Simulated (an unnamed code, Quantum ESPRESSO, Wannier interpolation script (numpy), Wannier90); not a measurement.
# free-standing square Fe monolayer, spacing 2.822 A: intrinsic Hall effects, part 3 of 3

How large a transverse current does the Berry curvature of free-standing square Fe monolayer, spacing 2.822 A drive, and how does it follow the filling?

Quantum ESPRESSO and Wannier90; PBEsol, plane waves, spinors with spin–orbit coupling; Wannier interpolation.

So far. Step 2 (SCF on spinors): The run ends ferromagnetic, in the typed pattern.

## Step 9: Sums over the zone

Level of this step: Wannier interpolation of PBEsol plane-wave DFT on spinors with spin-orbit coupling, PseudoDojo norm-conserving fully relativistic potentials; rigid bands, intrinsic parts; majority spin along the axis (Wannier interpolation script (numpy)).

The Berry curvature peaks sharply where spin–orbit coupling splits states near the Fermi energy, so the sum is repeated on finer meshes, and a temperature smooths the occupation step.

A script takes Wannier90's subspace and gauge as they are, with no iterations of its own, and reads the exact spin matrices. Pairs of states closer than 0.02 eV are damped in the spin and orbital sums (the key broadening serves the optics alone). Meshes are rounded to multiples of the Wannier mesh, and the results are averaged over the point group, which imposes its zeros and equalities. The key l_leaves_out drops the listed p shells from the orbital operator. The cell holds 14.0 Å along the normal, vacuum included. Logs give S/cm of that cell; tables and results give the sheet's conductance, and components with a current or field along the normal have no meaning. The axis is that of the majority spin, which the programs print as a positive magnetization.

File berry.in:

```
seed = w
model = wannier90
reduce_mesh = true
fermi_energy = -1.48343
temperature = 300
threads = 2
electrons = 8
moments = 0.000 0.000 3.204
meshes = 60 60 1  125 125 1  185 185 1
outer_window = -6.44 24.86
frozen_window = -6.44 1.52
l_leaves_out = 2  # p shells of the metals
broadening = 0.2
plane = -0.5 -0.5 -0.0  1 0 0  0 1 0
plane_points = 61
node_window = 0.2
node_mesh = 14
```

Launch:

```bash
> python berry.py berry.in
```

Log:

```text
Wannier interpolation of Berry-phase quantities

 bands 81, functions 18, k-points 25 (5 5 1), neighbours 6
 states in the outer window: 70 to 79; frozen: 12 to 14
 subspace: Omega_I = 16.2780 A^2 [...]; least singular value of the projections 3.09e-01; [...]; share on the trial orbitals 0.9614
 total spread 26.0196 A^2
   n      centre (A)                     spread (A^2)
   1    0.0000    0.0000    7.0000     2.0584
   2    0.0000    0.0000    7.0000     2.1325
   3    0.0000    0.0000    7.0000     3.1243
   4    0.0000    0.0000    7.0000     3.3761
   5    0.0000    0.0000    7.0000     2.2993
   6    0.0000    0.0000    7.0000     2.3973
[...]
sums are averaged over 16 operations of the point group (8 with time reversal)
 Fermi level of the model for 8 electrons at 300 K: -1.5157 eV (-32 meV from the typed one)
 model ready after 1 s

 anomalous Hall conductivity at the Fermi level (S/cm)
   mesh            T = 0: yz          zx          xy    |  T: yz          zx          xy       seconds   points summed
   60   60    1          0.0         0.0      -177.8  |         0.0         0.0      -197.3       0.9      3600
  125  125    1          0.0         0.0      -177.3  |         0.0         0.0      -196.8       0.6      2275
  185  185    1          0.0         0.0      -177.9  |         0.0         0.0      -197.1       1.2      4750
 mesh 60 60 1: spin Hall z:xy x:yz y:zx     -92.1       0.2       6.1; orbital     586.7    -101.9     -40.8; Nernst   0.000   0.000  -1.175
 mesh 125 125 1: spin Hall z:xy x:yz y:zx     -92.1       0.2       6.3; orbital     586.7    -101.9     -40.8; Nernst   0.000   0.000  -1.176
 mesh 185 185 1: spin Hall z:xy x:yz y:zx     -92.2       0.2       6.3; orbital     586.9    -101.9     -40.8; Nernst   0.000   0.000  -1.175
 largest part removed by the averaging on the shifted mesh 60 60 1 (noise of model and mesh): ahc 0, shc 0, ohc 0

 at the Fermi level, T = 300 K: states below 8.000, density of states 2.527 /eV a cell
 anomalous Nernst conductivity yz zx xy (A/(m K)):     0.000     0.000    -1.175
 plasma energies xx yy zz (eV):    3.455    3.455    0.000
 spin moment of the model (muB):    0.000    0.000    3.274
 orbital moment about the atoms (muB):   0.0000   0.0000   0.1674
 spin Hall conductivity ((hbar/e) S/cm); rows current, columns field
   x         0.0        0.0        0.0
             0.0        0.0        0.2
             0.0       -6.3        0.0
   y         0.0        0.0       -0.2
             0.0        0.0        0.0
             6.3        0.0        0.0
   z         0.0      -92.2        0.0
            92.2        0.0        0.0
             0.0        0.0        0.0
 orbital (atom-centred) Hall conductivity ((hbar/e) S/cm); rows current, columns field
   x         0.0        0.0        0.0
             0.0        0.0     -101.9
             0.0       40.8        0.0
   y         0.0        0.0      101.9
             0.0        0.0        0.0
           -40.8        0.0        0.0
   z         0.0      586.9        0.0
          -586.9        0.0        0.0
             0.0        0.0        0.0
[...]
curvature map on 61 x 61 points: largest |Omega| x y z (A^2)        0.0        0.0       16.4

 touching points of neighbouring bands within 0.2 eV: 7 found (0 s; the search isn't exhaustive)
    k (fractional)              lower band  E-EF (eV)  Chern number
   0.1539  -0.4184   0.0000        8       0.042 line or unresolved
  -0.4184   0.1539   0.0000        8       0.042 line or unresolved
  -0.2810   0.1683   0.0000        8      -0.163 line or unresolved
   0.1683  -0.2810   0.0000        8      -0.163 line or unresolved
  -0.2753  -0.1819   0.0000        8      -0.140 line or unresolved
  -0.1819  -0.2753   0.0000        8      -0.140 line or unresolved
   0.2394   0.2363   0.0000        8      -0.073 line or unresolved

 done after 4 s
```

Elapsed: 4.7 s, on 2 threads of Arm Neoverse V2, shared host; peak memory 0.13 GiB.

Counting electrons on the dense mesh moves the Fermi energy by -32 meV from the typed one; the mesh and smearing of the self-consistent run and the miss of the model all enter. All sums of the script use the moved value.

The model follows the run's bands within 1.5 eV of the Fermi energy to 35 meV r.m.s. and 170 meV at worst, inside the 50 and 400 meV that were set as limits.

On the meshes from coarse to fine the Hall conductance at 300 K reads -0.713, -0.711 and -0.712 e²/h. The last step changes it by under 1 %, so at the Fermi energy the sum has settled for this model.

On the meshes from coarse to fine the spin Hall component z:xy at 300 K reads -0.333, -0.333 and -0.333 (hbar/e) e²/h. The last step changes it by under 1 %, so at the Fermi energy the sum has settled for this model.

T = 300 K, mesh [185, 185, 1]. Anomalous Hall conductivity, xy against shift of the Fermi energy, zero at the neutral filling:

shift of the Fermi energy (eV), anomalous Hall conductivity, xy (e²/h) and a bar from the least value:
```
    -1.50      -0.09 #######################
    -1.35      -0.08 ########################
    -1.20      -0.08 ########################
    -1.05      -0.09 ########################
    -0.95      -0.10 #######################
    -0.80      -0.12 #######################
    -0.65      -0.16 ######################
    -0.50      -0.14 #######################
    -0.35      -0.54 ################
    -0.20      -1.55 
    -0.05      -1.02 #########
     0.00      -0.71 #############
     0.05      -0.45 ##################
     0.20      -0.12 #######################
     0.35      -0.06 ########################
     0.50      -0.01 #########################
     0.65       0.03 #########################
     0.80      -0.06 ########################
     0.95       0.32 ##############################
     1.05       0.15 ###########################
     1.20       0.14 ###########################
     1.35      -0.02 #########################
     1.50       0.10 ##########################
```

Bands and moments of 0 K. Anomalous Nernst conductivity, xy against T:

| T (K) | anomalous Nernst conductivity, xy (nA/K) |
| --- | --- |
| 50 | -0.339 |
| 100 | -0.704 |
| 150 | -1.05 |
| 200 | -1.32 |
| 300 | -1.65 |
| 400 | -1.83 |
| 500 | -1.98 |

T = 300 K, mesh [185, 185, 1]. The spin Hall conductivity, z:xy by shift of the Fermi energy, zero at the neutral filling:

shift of the Fermi energy (eV), spin Hall conductivity, z:xy ((hbar/e) e²/h) and a bar from the least value:
```
    -1.50      0.031 #########################
    -1.35      0.020 #########################
    -1.20      0.010 ########################
    -1.05     -0.001 ########################
    -0.95     -0.009 ########################
    -0.80     -0.026 #######################
    -0.65     -0.054 #######################
    -0.50     -0.145 ####################
    -0.35     -0.302 ###############
    -0.20     -0.788 
    -0.05     -0.488 #########
     0.00     -0.333 ##############
     0.05     -0.210 ##################
     0.20     -0.109 #####################
     0.35     -0.042 #######################
     0.50     -0.006 ########################
     0.65      0.016 #########################
     0.80      0.030 #########################
     0.95      0.190 ##############################
     1.05      0.100 ###########################
     1.20      0.078 ###########################
     1.35      0.100 ###########################
     1.50      0.053 ##########################
```

Sign(Ω) log10(1 + |Ω|/Å²), Ω along z of the filled states over k along [1.0, 0.0, 0.0] and k along [0.0, 1.0, 0.0].

Ten even steps from '_' (-0.03) to '@' (1.05), each cell a mean:
```
______##==----++____--::..________..::--____++----==##______
____..@@++----++--::--::..________..::--::--++----++@@..____
****%%@@##==--------::....________....::--------==##@@%%****
====++****++--::::..____________________..::::--++****++====
--------====--::....____________________....::--====--------
++++==--::::::::::..____________________..::::::::::--==++++
__..----::........________________________........::----..__
::----::......________________________________......::----::
::::....____________________________________________....::::
......________________________________________________......
____________________________________________________________
____________________________________________________________
......________________________________________________......
::::....____________________________________________....::::
::----::......________________________________......::----::
__..----::........________________________........::----..__
++++==--::::::::::..____________________..::::::::::--==++++
--------====--::....____________________....::--====--------
====++****++--::::..____________________..::::--++****++====
****%%@@##==--------::....________....::--------==##@@%%****
____..@@++----++--::--::..________..::--::--++----++@@..____
______##==----++____--::..________..::--____++----==##______
```
Columns: k along [1.0, 0.0, 0.0] from -0.5 to 0.5; rows upwards: k along [0.0, 1.0, 0.0] from -0.5 to 0.5.

## Step 10: Size in conductance quanta

The log gives -197.1 S/cm for a cell 14.00 Å high. A sheet's conductance is that value times the height: -197.1 S/cm × 14.00×10⁻⁸ cm = -2.759×10⁻⁵ S. One quantum is e²/h = 3.874×10⁻⁵ S, so the sheet carries -0.712 e²/h, whatever the vacuum.

## Step 11: Outcome

| Property | Result |
| --- | --- |
| state | ferromagnetic |
| anomalous Hall conductivity at 300 K, σ_xy | -0.712 e²/h |
| anomalous Nernst conductivity at 300 K, α_xy | -1.65 nA/K |
| spin Hall conductivity z:xy (spin:current,field) at 300 K | -0.333 (hbar/e) e²/h |
| Wannier functions | 18, miss along the path 35 meV r.m.s. near the Fermi energy |

What this shows: At 300 K the intrinsic Hall conductivity of the sheet is -0.712 e²/h. The spin Hall conductivity z:xy is -0.333 (hbar/e) e²/h. Within ±1.0 eV this spin Hall component is largest in size, about -0.79, with the Fermi energy shifted by -0.20 eV, and it changes sign in that range; away from zero shift the mesh wasn't checked. A shift of the Fermi energy by ±0.1 eV moves the largest component between -1.09 and -0.291 e²/h, so doping, disorder or another functional can change it much. The curvature on the map reaches about 16 Å². In the results only the spin Hall component with the spin along the moments is given; where spin–orbit splittings are small, it also hangs on the damping of close pairs (0.02 eV here). Only the intrinsic part is computed; wherever there are carriers, scattering adds side-jump and skew parts of either sign. The typed magnetic state was kept; it was not shown to be the lowest, and a real sample may order otherwise. The atoms were not relaxed.

[Logs and program files are shortened in this print: banners, set-up blocks, solver, clock and traceback lines can be left out without a mark of their own.]

[Logs are printed without paths, hosts, clocks, repeated set-up lines and the standing remarks that a program may print on its own settings, such as how far it seeks lower states.]

[Hosts, paths, dates, database ids (printed as entryN), source tags and the programs' standing remarks are cut or masked in the printed files.]

[Where a cell is said to come from a database of computed structures, the database is the Materials Project.]

[Lattice constants of own cells that a recipe calls measured were typed without a cited source.]

[This study's Quantum ESPRESSO runs used version 7.5.]
